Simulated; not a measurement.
# Na2HgTeO (built on the sites of a database entry of Na2HgO2): phonons and vibrational spectra

How does Na2HgTeO (built on the sites of a database entry of Na2HgO2) vibrate, and is this structure a minimum?

Main program and level: unnamed code; DFT PBEsol, scalar-relativistic, plane waves, PAW.

The structure was built from a prototype and need not be the compound's stable phase.

## Step 1: Starting point

It takes space group I4mm (No. 107, tetragonal). The conventional cell has a = 3.579 Å, b = 3.579 Å, c = 13.946 Å, α = 90.00°, β = 90.00°, γ = 90.00°. Na has 1 O at 2.47 Å and 4 Te at 2.56 Å nearest. Na has 1 Te at 2.47 Å and 4 O at 2.56 Å nearest. Nearest to Hg lie 1 O at 2.06 Å and 1 Te at 2.06 Å. O has 1 Hg at 2.06 Å and 5 Na at 2.47 to 2.56 Å nearest. Nearest to Te lie 1 Hg at 2.06 Å and 5 Na at 2.47 to 2.56 Å. Farther neighbours and most contacts between anions are not listed.

## Step 2: Rough relaxation

The start is far from rest, so a relaxation with loose tolerances brings it close first.

input.yaml reads:

```yaml
crystal:
  lattice:
    - [-1.78939, 1.78939, 6.97302]
    - [1.78939, -1.78939, 6.97302]
    - [1.78939, 1.78939, -6.97302]
  atoms:
    - { symbol: Na, position: [0.325, 0.325, 0.0] }
    - { symbol: Na, position: [0.675, 0.675, 0.0] }
    - { symbol: Hg, position: [0.0, 0.0, 0.0] }
    - { symbol: O, position: [0.148, 0.148, 0.0] }
    - { symbol: Te, position: [0.852, 0.852, 0.0] }
kpoints:
  mp_grid: { grid: [8, 8, 8] }
hamiltonian:
  xc: pbesol
scf:
  occupations: { method: gaussian, width: 0.1 }
output:
  forces: true
  stress: true
  eigenvalues: true
relax:
  adjacent_minimum: "off"
  f_tol: 0.05
  max_steps: 80
  cell: { stress_tol: 0.5 }
```

The run is started by

```sh
> dft run input.yaml --threads 8 --pin off --max-ram 14336MiB --backend cpu --events-out ev --progress --plain --runs-dir out
```

Numbers of over 12 decimals in the logs are rounded to 6 here.

Output:

```text
The last accepted step is kept in <dir> (removed where the run ends without a failure and the disk answers)
[...]
- [-2.079395, 2.079395, 7.685564]
    - [2.079395, -2.079395, 7.685564]
    - [2.079395, 2.079395, -7.685564]
  atoms:
    - { symbol: Na, position: [0.302276, 0.302276, -4.5492493574194873e-17] }
    - { symbol: Na, position: [0.659431, 0.659431, -7.34979174083831e-17] }
    - { symbol: Hg, position: [0.025188, 0.025188, 1.6713440524193977e-17] }
    - { symbol: O, position: [0.154418, 0.154418, -9.591289030627857e-18] }
    - { symbol: Te, position: [0.858687, 0.858687, -7.529463072936177e-17] }
[key lines of the parts left out:]
SCF converged after 8 iterations
Free energy (F): -24082.761734 eV
Fermi energy:    5.754613 eV
P = ⅓ Tr σ = 0.0319 GPa (0.319 kbar)
```

It took 24 s on 8 threads of Intel Xeon Platinum 8488C (Sapphire Rapids), shared host; peak memory 0.75 GiB; 2.8 min of CPU time.

Relaxation path:

```tsv
step	energy less that of the first step (eV)	largest force component (eV/Å)	pressure (GPa)	volume (Å³)
1	0.0000	18.1343	38.46	89.31
2	-3.2054	2.3377	18.97	94.10
3	-4.4792	0.8967	9.08	105.66
4	-5.0786	0.4955	2.25	118.52
5	-5.1689	0.1469	0.32	122.89
6	-5.1735	0.0769	0.15	122.98
7	-5.1751	0.0649	-0.09	123.49
8	-5.1758	0.0065	0.00	123.12
9*	-5.3375	0.0206	1.75	123.12
10	-5.3785	0.0644	0.51	129.17
11	-5.3839	0.0227	0.01	132.93
12*	-5.3957	0.0226	0.03	132.93
```

Relaxation steps marked * repeat the geometry before them on a plane-wave basis chosen anew for their cell, so energy and pressure can jump there.

The run keeps the 8 symmetry operations that it works with, so distortions that break them were not tested.

```tsv
cell as run	before	after	change
a (Å)	7.418	8.229	+10.9 %
b (Å)	7.418	8.229	+10.9 %
c (Å)	7.418	8.229	+10.9 %
α (°)	152.08	150.73	-0.9 %
β (°)	152.08	150.73	-0.9 %
γ (°)	39.89	41.88	+5.0 %
volume (Å³/atom)	17.86	26.59	+48.8 %
```

The atoms that moved most (Å, as changes of fractional coordinates times the final cell):

```tsv
atom	dx	dy	dz	length
Hg3	0.000	0.000	0.387	0.387
Na1	0.000	0.000	-0.349	0.349
Na2	0.000	0.000	-0.239	0.239
Te5	0.000	0.000	0.103	0.103
O4	0.000	0.000	0.099	0.099
```

The relaxed structure:

```cif
data_structure
_symmetry_space_group_name_H-M 'P 1'
_symmetry_Int_Tables_number 1
_cell_length_a 8.2290
_cell_length_b 8.2290
_cell_length_c 8.2290
_cell_angle_alpha 150.726
_cell_angle_beta 150.726
_cell_angle_gamma 41.876
_cell_volume 132.93
loop_
_atom_site_label
_atom_site_type_symbol
_atom_site_fract_x
_atom_site_fract_y
_atom_site_fract_z
_atom_site_occupancy
Na1 Na 0.30228 0.30228 0.00000 1
Na2 Na 0.65943 0.65943 0.00000 1
Hg3 Hg 0.02519 0.02519 0.00000 1
O4 O 0.15442 0.15442 0.00000 1
Te5 Te 0.85869 0.85869 0.00000 1
```

Numbers from this step:

```yaml
pressure: 0.03191 GPa
volume_per_atom: 26.59 Å³
gap_on_the_k_mesh: 0 eV
```

In this step the volume went from 17.86 to 26.59 Å³/atom.

## Step 3: Bringing the structure to rest

Harmonic phonons are second derivatives at a point where the forces vanish, and they are wanted at zero stress, so atoms and cell are relaxed first.

input.yaml reads:

```yaml
crystal:
  lattice:
    - [-2.0793950733, 2.0793950733, 7.6855643632]
    - [2.0793950733, -2.0793950733, 7.6855643632]
    - [2.0793950733, 2.0793950733, -7.6855643632]
  atoms:
    - { symbol: Na, position: [0.3022755554, 0.3022755554, 0.0] }
    - { symbol: Na, position: [0.6594312642, 0.6594312642, 0.0] }
    - { symbol: Hg, position: [0.0251883842, 0.0251883842, 0.0] }
    - { symbol: O, position: [0.1544182719, 0.1544182719, 0.0] }
    - { symbol: Te, position: [0.8586865244, 0.8586865244, 0.0] }
kpoints:
  mp_grid: { grid: [12, 12, 12] }
hamiltonian:
  xc: pbesol
scf:
  occupations: { method: gaussian, width: 0.1 }
output:
  forces: true
  stress: true
  eigenvalues: true
  write_density: true
  write_potential: true
  elf: true
  volumetric_format: npy
relax:
  adjacent_minimum: "off"
  f_tol: 0.005
  max_steps: 80
  cell: { stress_tol: 0.05 }
```

Output:

```text
[...]
Crystal: 5 atoms, lattice volume = 132.926 Å³
Basis set: ecut = 420 eV, 2557 PW (Γ), FFT grids on a1−a2, a2, a1+a3, exchange–correlation on 80×120×60 points (8 copies of the dense FFT grid, shifted against one another)
Bands: 36, of which v1, the nominal top of the filled ones, is band 30 counted from 1 (29 counted from 0)
Symmetry: 8 space group operations
[...]
k-points: 163 of 1728 (time reversal used)
[...]
SCF iter   1: F=—  HF=-24082.827074 eV  |F-HF|=—  |Δ(HF+E_count)|=         —  Δρ=1.21e-2  dr2=3.40e-1  ethr=1.77e-3  ⟨swp⟩=6.3  Hψ=24413  notcnv=0  defer=4
[...]
SCF iter   8: F=-24082.761947 eV  HF=-24082.761947 eV  |F-HF|=1.07e-7  |Δ(HF+E_count)|=   1.53e-6  Δρ=8.96e-6  dr2=8.05e-8  ethr=1.67e-10  ⟨swp⟩=13.8  Hψ=46694  notcnv=0
SCF 1 converged in 8 iterations: F = -24082.761947 eV  dr2 = 8.05e-8
[...]
relax step   1: F+E_penalty+E_count = -24082.76194696 eV  Δ(F+E_penalty+E_count) = +0.000e0 eV  max|allowed force component| = 2.266e-2 eV/Å  Δτ_max = 0.0000 Å  P = +0.031 GPa  Ω = 132.926 Å³  (8 SCF iters, dr2 threshold 1.00e-7 eV, accepted)
Crystal: 5 atoms, lattice volume = 133.452 Å³
Basis set: ecut = 420 eV, 2573 PW (Γ), FFT grids on a1−a2, a2, a1+a3, exchange–correlation on 80×120×60 points (8 copies of the dense FFT grid, shifted against one another)
[...]
SCF iter   6: F=-24082.762090 eV  HF=-24082.762090 eV  |F-HF|=1.68e-8  |Δ(HF+E_count)|=   1.60e-7  Δρ=8.33e-6  dr2=5.97e-8  ethr=1.51e-10  ⟨swp⟩=7.1  Hψ=39943  notcnv=0
SCF 2 converged in 6 iterations: F = -24082.762090 eV  dr2 = 5.97e-8
relax step   2: F+E_penalty+E_count = -24082.76208968 eV  Δ(F+E_penalty+E_count) = -1.427e-4 eV  max|allowed force component| = 3.399e-2 eV/Å  Δτ_max = 0.0051 Å  P = +0.012 GPa  Ω = 133.452 Å³  energy of the carried Pulay correction = -3.730e-4 eV  (6 SCF iters, dr2 threshold 9.04e-8 eV, accepted)
Crystal: 5 atoms, lattice volume = 133.686 Å³
Basis set: ecut = 420 eV, 2589 PW (Γ), FFT grids on a1−a2, a2, a1+a3, exchange–correlation on 80×120×60 points (8 copies of the dense FFT grid, shifted against one another)
[...]
SCF iter   6: F=-24082.762044 eV  HF=-24082.762044 eV  |F-HF|=5.60e-10  |Δ(HF+E_count)|=   4.35e-8  Δρ=3.64e-6  dr2=9.82e-9  ethr=1.20e-10  ⟨swp⟩=7.2  Hψ=37402  notcnv=0
SCF 3 converged in 6 iterations: F = -24082.762044 eV  dr2 = 9.82e-9
relax step   3: F+E_penalty+E_count = -24082.76204440 eV  Δ(F+E_penalty+E_count) = +4.528e-5 eV  max|allowed force component| = 5.365e-3 eV/Å  Δτ_max = 0.0042 Å  P = -0.011 GPa  Ω = 133.686 Å³  energy of the carried Pulay correction = -5.381e-4 eV  (6 SCF iters, dr2 threshold 7.22e-8 eV, accepted)
[...]
relax step   4: F+E_penalty+E_count = -24082.76204799 eV  Δ(F+E_penalty+E_count) = -3.583e-6 eV  max|allowed force component| = 4.031e-3 eV/Å  Δτ_max = 0.0024 Å  P = +0.000 GPa  Ω = 133.688 Å³  energy of the carried Pulay correction = -5.397e-4 eV  (7 SCF iters, dr2 threshold 1.80e-9 eV, accepted)
[...]
SCF iter   8: F=-24082.762684 eV  HF=-24082.762684 eV  |F-HF|=5.07e-9  |Δ(HF+E_count)|=   1.83e-7  Δρ=4.45e-7  dr2=4.99e-11  ethr=1.00e-12  ⟨swp⟩=5.7  Hψ=30436  notcnv=0
SCF 5 converged in 8 iterations: F = -24082.762684 eV  dr2 = 4.99e-11
relax step   5: F+E_penalty+E_count = -24082.76268430 eV  Δ(F+E_penalty+E_count) = -6.363e-4 eV  max|allowed force component| = 4.008e-3 eV/Å  Δτ_max = 0.0000 Å  P = +0.007 GPa  Ω = 133.688 Å³  stress off target by 1.23e-2 GPa  SCF on the basis re-selected at this cell (its energy is not comparable with the rows above)  (8 SCF iters)
[...]
SCF converged after 8 iterations
Free energy (F): -24082.762684 eV
[...]
Internal energy: -24082.761073 eV  (E = F + TS)
E sigma→0 (E₀):  -24082.761879 eV
Entropy (-TS):   -0.001611 eV (-0.322 meV/atom)
Fermi energy:    5.676020 eV
[...]
--- Forces (eV/Å), atoms counted from 1 ---
  atom   1  Na    -0.00000000     0.00000000     0.00065353
  atom   2  Na    -0.00000000    -0.00000000    -0.00142075
  atom   3  Hg     0.00000000    -0.00000000    -0.00201501
  atom   4  O     -0.00000000     0.00000000     0.00401016
  atom   5  Te     0.00000000     0.00000000    -0.00121861
  max |Σ_I F_I| component: 9.32e-6 eV/Å
--- Stress (GPa, compression-positive) ---
        0.012342       0.000000      -0.000000
        0.000000       0.012342      -0.000000
       -0.000000       0.000000      -0.003019
  P = ⅓ Tr σ = 0.0072 GPa (0.072 kbar)
--- Band table (eV; the first three rows and the last of 163) ---
  k-point 0: bands = [... 26 lower, 3.4434, 3.4434, 5.2714, 5.2714, 5.5521, 9.4199, 10.3028, 10.5693, ... 2 higher]
  k-point 1: bands = [... 26 lower, 3.3762, 3.4082, 4.9662, 5.0630, 5.7462, 9.7337, 10.0980, 10.3585, ... 2 higher]
  k-point 2: bands = [... 26 lower, 3.2092, 3.3112, 4.4645, 4.5904, 6.1217, 8.9727, 9.5154, 10.5532, ... 2 higher]
  k-point 162: bands = [... 26 lower, 3.3920, 3.3920, 5.3722, 5.3722, 7.2220, 7.7619, 9.3955, 10.5090, ... 2 higher]
--- Relaxed structure (4 steps of the walk, 4 accepted, 1 SCFs on fresh bases) ---
[...]
cell:  # Å, volume = 133.6881 Å³
    - [-2.088272, 2.088272, 7.664052]
    - [2.088272, -2.088272, 7.664052]
    - [2.088272, 2.088272, -7.664052]
  atoms:
    - { symbol: Na, position: [0.302539, 0.302539, 0] }
    - { symbol: Na, position: [0.659184, 0.659184, 0] }
    - { symbol: Hg, position: [0.025217, 0.025217, 0] }
    - { symbol: O, position: [0.154632, 0.154632, 0] }
    - { symbol: Te, position: [0.858427, 0.858427, 0] }
```

It took 37 s on 8 threads; peak memory 1.1 GiB.

The steps of the relaxation:

```tsv
step	energy less that of the first step (eV)	largest force component (eV/Å)	pressure (GPa)	volume (Å³)
1	0.0000	0.0227	0.03	132.93
2	-0.0001	0.0340	0.01	133.45
3	-0.0001	0.0054	-0.01	133.69
4	-0.0001	0.0040	0.00	133.69
5*	-0.0007	0.0040	0.01	133.69
```

Relaxation steps marked * repeat the geometry before them on a plane-wave basis chosen anew for their cell, so energy and pressure can jump there.

Forces are held to the 8 operations that the run works with; a distortion that breaks them can't arise in this run.

```tsv
conventional cell, symmetrised	before	after	change
a (Å)	4.159	4.177	+0.4 %
b (Å)	4.159	4.177	+0.4 %
c (Å)	15.371	15.328	-0.3 %
volume (Å³/atom)	26.59	26.74	+0.6 %
```

The relaxed structure:

```xyz
5
Lattice="-2.0883 2.0883 7.6641 2.0883 -2.0883 7.6641 2.0883 2.0883 -7.6641" Properties=species:S:1:pos:R:3 pbc="T T T"
Na    0.0000    0.0000    4.6373
Na    0.0000    0.0000   10.1040
Hg    0.0000    0.0000    0.3865
O     0.0000    0.0000    2.3702
Te    0.0000    0.0000   13.1581
```

This step gave:

- pressure: 0.007222 GPa
- volume per atom: 26.74 Å³

Valence density in the ab plane of the cell as run, not the conventional one, at fractional z = 0.000, with atoms of Na and Hg and O and Te within 0.2 Å of it. It is the smooth field of the valence electrons, not physical close to the nuclei.

Ten steps, logarithmic in the rise over the least value, from '0' (0 e/Å³) to '9' (18 e/Å³), each cell a mean:
```
79863221100000124665335
57774211000000123688633
24554210000000012589863
22233210000000001369985
32111110000123100136886
42110000000146631113566
32110000000037984101234
22110000000015998300122
22110000000001699610011
11110000000000157630000
00000000000000013420000
00000000000000000110000
00012210000000000000000
00014652000000000000000
11014886200000000000001
22112799620000000000011
34421389851000000011112
35653137862000000012222
35776312442000000013443
54577521111001111113576
86457641000001111112578
98645542100001222222479
99853332100001223432257
```
Columns run along a (8.2 Å), rows up along b (8.2 Å). Atoms in or near the plane, at fractional coordinates: Na at (0.30, 0.30), Na at (0.66, 0.66), Hg at (0.03, 0.03), O at (0.15, 0.15), Te at (0.86, 0.86).

ELF in the ab plane of the cell as run, not the conventional one, at fractional z = 0.000, with atoms of Na and Hg and O and Te within 0.2 Å of it. It is the smooth field of the valence electrons, not physical close to the nuclei.

Ten even steps from '_' (0.00) to '@' (0.83), each cell a mean:
```
++##**++----++##**--..__..**%%##**--::==++++==
==++**++==::::====::______--##%%**--__..--++++
++==++++++--::::::..________--####==..____--++
++==--======--::..______..____--****--____..==
++**==--------::..____..====::__--****--..__::
++****--::::--::..____..**##**==__--****==----
**####++--::::::..______==**++**==__--**##**++
##%%%%##==::....________::**++--**==__--######
@@@@@@%%++::..____________--**++++**::__--##%%
######**++--..______________--****##==____--**
----::::::....________________::==**==..____::
__________________________________....________
______..----..______________________________..
--..__::****++::________________________..::--
**++..__++**++**--______________........::==**
@@%%**::::**====**::__________....::::::::==##
@@@@@@##::--**==++++..__........::------::::++
##@@@@@@##::--******--__..--::::::::--==--::--
==%%##**%%##::::++**--__::++++==--::--==++==--
--==##++**@@##::..::..__::**%%##++----==++++++
**==++####@@@@**..______::##@@%%##**==--++****
%%**==++%%@@@@%%++..____--%%@@%%##****====++##
%%%%**--==##@@@@**::____--##@@%%**++++++++==++
```
Columns run along a (8.2 Å), rows up along b (8.2 Å). Atoms in or near the plane, at fractional coordinates: Na at (0.30, 0.30), Na at (0.66, 0.66), Hg at (0.03, 0.03), O at (0.15, 0.15), Te at (0.86, 0.86).

Electrostatic potential energy in the ab plane of the cell as run, not the conventional one, at fractional z = 0.000, with atoms of Na and Hg and O and Te within 0.2 Å of it. With pseudopotentials it is smooth inside the atoms' cores, unlike the true potential.

Values in eV, 12 rows by 16 columns, each cell a mean:
```
-33 -41 -33  -2   8   9   9   8   8   7   2 -10   5   0  -7 -10
 -2 -10 -17  -5   5   8   7   6   5   5   6  -2  -2   9   7  -7
 -9   5   6   5   6   7   7   4  -3 -13  -3   4  -1  -4   6   4
-10   3   8   9   8   8   7   6  -1 -33 -40 -16   3   3  -4  -9
  4   6   8   9   9   9   8   7   5  -4 -31 -42 -12   4   7   6
  8   7   7   7   9   9   9   9   8   6   2  -8  -8   2   6   8
  8   6   2  -3   2   7   9   9   9   8   7   6   5   5   7   8
 10   8   3 -24 -36 -13   5   8   9   9   8   8   7   7   8   9
  4  -4   4  -2 -33 -44 -16   5   9   9   9   8   6   5   6   8
 -1 -30 -34  -6   3 -14 -17   1   7   9   9   9   6  -2 -12  -6
-29 -14 -33 -35  -2   8   5   4   6   7   6   6   6  -1 -30 -40
-40 -38 -12  -6  -1   9   9   8   8   7   1  -9  -7  -1 -11 -39
```
Columns run along a (8.2 Å; values clipped at the 3rd and 97th percentile), rows up along b (8.2 Å). Atoms in or near the plane, at fractional coordinates: Na at (0.30, 0.30), Na at (0.66, 0.66), Hg at (0.03, 0.03), O at (0.15, 0.15), Te at (0.86, 0.86).

In this step the volume went from 26.59 to 26.74 Å³/atom.

## Step 4: Tight relaxation

Phonons need a cell at rest on their own settings, so the relaxation is repeated with tight tolerances on forces and stress, using the mesh and the filling of the phonon run that follows.

input.yaml reads:

```yaml
crystal:
  lattice:
    - [-2.0882721186, 2.0882721186, 7.6640524286]
    - [2.0882721186, -2.0882721186, 7.6640524286]
    - [2.0882721186, 2.0882721186, -7.6640524286]
  atoms:
    - { symbol: Na, position: [0.3025389932, 0.3025389932, 0.0] }
    - { symbol: Na, position: [0.6591844794, 0.6591844794, 0.0] }
    - { symbol: Hg, position: [0.0252170776, 0.0252170776, 0.0] }
    - { symbol: O, position: [0.1546321753, 0.1546321753, 0.0] }
    - { symbol: Te, position: [0.8584272746, 0.8584272746, 0.0] }
kpoints:
  mp_grid: { grid: [12, 12, 12] }
hamiltonian:
  xc: pbesol
scf:
  occupations: { method: methfessel_paxton, width: 0.2 }
output:
  forces: true
  stress: true
  eigenvalues: true
relax:
  adjacent_minimum: "off"
  f_tol: 0.001
  max_steps: 60
  cell: { stress_tol: 0.01 }
```

Output:

```text
[...]
Crystal: 5 atoms, lattice volume = 133.688 Å³
Basis set: ecut = 420 eV, 2589 PW (Γ), FFT grids on a1+a3, a2+a3, a3, exchange–correlation on 60×60×120 points (8 copies of the dense FFT grid, shifted against one another)
Bands: 36, of which v1, the nominal top of the filled ones, is band 30 counted from 1 (29 counted from 0)
Symmetry: 8 space group operations
[...]
cell:  # Å, volume = 133.7697 Å³
    - [-2.089508, 2.089508, 7.659662]
    - [2.089508, -2.089508, 7.659662]
    - [2.089508, 2.089508, -7.659662]
  atoms:
    - { symbol: Na, position: [0.302664, 0.302664, 0] }
    - { symbol: Na, position: [0.659112, 0.659112, 0] }
    - { symbol: Hg, position: [0.025201, 0.025201, 0] }
    - { symbol: O, position: [0.154679, 0.154679, 0] }
    - { symbol: Te, position: [0.858344, 0.858344, 0] }
[key lines of the parts left out:]
SCF converged after 8 iterations
Free energy (F): -24082.760819 eV
Fermi energy:    5.655048 eV
P = ⅓ Tr σ = -0.0002 GPa (-0.002 kbar)
```

It took 42 s on 8 threads; peak memory 1 GiB.

The steps of the relaxation:

```tsv
step	energy less that of the first step (eV)	largest force component (eV/Å)	pressure (GPa)	volume (Å³)
1	0.0000	0.0045	0.00	133.69
2	0.0000	0.0037	0.00	133.69
3	0.0000	0.0017	0.00	133.73
4	0.0000	0.0005	0.00	133.73
5*	0.0000	0.0005	0.00	133.73
6	0.0000	0.0004	0.00	133.77
7*	0.0000	0.0004	0.00	133.77
```

Relaxation steps marked * repeat the geometry before them on a plane-wave basis chosen anew for their cell, so energy and pressure can jump there.

Forces are held to the 8 operations that the run works with; a distortion that breaks them can't arise in this run.

```tsv
conventional cell, symmetrised	before	after	change
a (Å)	4.177	4.179	+0.1 %
b (Å)	4.177	4.179	+0.1 %
c (Å)	15.328	15.319	-0.1 %
volume (Å³/atom)	26.74	26.75	+0.1 %
```

Numbers from this step:

| Quantity | Value |
| --- | --- |
| pressure | -1.73e-4 GPa |
| volume per atom | 26.75 Å³ |

The largest force component left is 0.42 meV/Å and the pressure is 0.000 GPa, within the tolerances set. The cell now holds 26.75 Å³/atom.

(Continued in part 2 of 2.)

[Logs are printed without paths, hosts, clocks, repeated set-up lines and the standing remarks that a program may print on its own settings, such as how far it seeks lower states.]

[Hosts, paths, dates, database ids (printed as entryN), source tags and the programs' standing remarks are cut or masked in the printed files.]
